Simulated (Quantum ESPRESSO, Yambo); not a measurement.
Te2W (2H monolayer), treated twice.

The cell holds 3 atoms: 1 W and 2 Te. Its edges and angles: a = 3.563 Å, b = 3.563 Å, c = 17.000 Å, α = 90.0°, β = 90.0°, γ = 120.0°. Vacuum lies along c.

```xyz
3
Lattice="3.5632 0.0000 0.0000 -1.7816 3.0858 0.0000 0.0000 0.0000 17.0000" Properties=species:S:1:pos:R:3
W     0.0000    2.0572    8.5000
Te    1.7816    1.0286   10.3159
Te    1.7816    1.0286    6.6841
```

The structure was relaxed with PBE. The runs that relaxed it are not among those shown. Spin-orbit coupling is left out unless a run names it.

The first (Yambo, G0W0 on PBE, norm-conserving files, 6×6×1 mesh, 92 bands, screening to 74.8 eV, Godby-Needs plasmon pole) moved the gap on the mesh from 1.05 eV to 1.76 eV.

What gap does the second give (Yambo, G0W0 on PBE with spin-orbit coupling, norm-conserving files, 6×6×1 mesh, 104 bands, screening to 47.6 eV, Godby-Needs plasmon pole)?

1.40 eV, that is −0.37 eV from the first. Spin-orbit coupling splits the edge states.

In the G0W0 run levels were corrected at 2 k points alone, so a gap called «on the mesh» is the least over those, and an edge elsewhere would be missed.

Wall times in the study that this comes from, which may hold more runs than are used here (Te2W, 3 atoms, cutoff 88 Ry), all on 4 MPI ranks of Arm Neoverse V1, shared host:

| program | run | level | k-mesh | bands | wall time |
| --- | --- | --- | --- | --- | --- |
| Quantum ESPRESSO's pw.x | SCF | PBE | 12×12×1 | – | 98 s |
| Quantum ESPRESSO's pw.x | states at fixed density | PBE | 6×6×1 | 92 | 55 s |
| Quantum ESPRESSO's pw.x | SCF | PBE, spin-orbit | 12×12×1 | – | 6.9 min |
| Quantum ESPRESSO's pw.x | states at fixed density | PBE, spin-orbit | 6×6×1 | 184 | 3.5 min |

Each time is that of one step. Some steps read the files of earlier runs, which need not all be listed here.

[Paths, hosts, dates, memory and timing lines, banners, echoed tables and standing remarks are left out of the program output.]

[Logs are printed without paths, hosts, clocks, repeated set-up lines and the standing remarks that a program may print on its own settings, such as how far it seeks lower states.]

[Runs of the session that timed out or met a known fault of the program may be left out.]

[Hosts, paths, dates, database ids (printed as entryN), source tags and the programs' standing remarks are cut or masked in the printed files.]

[This study's Quantum ESPRESSO runs used version 7.5.]
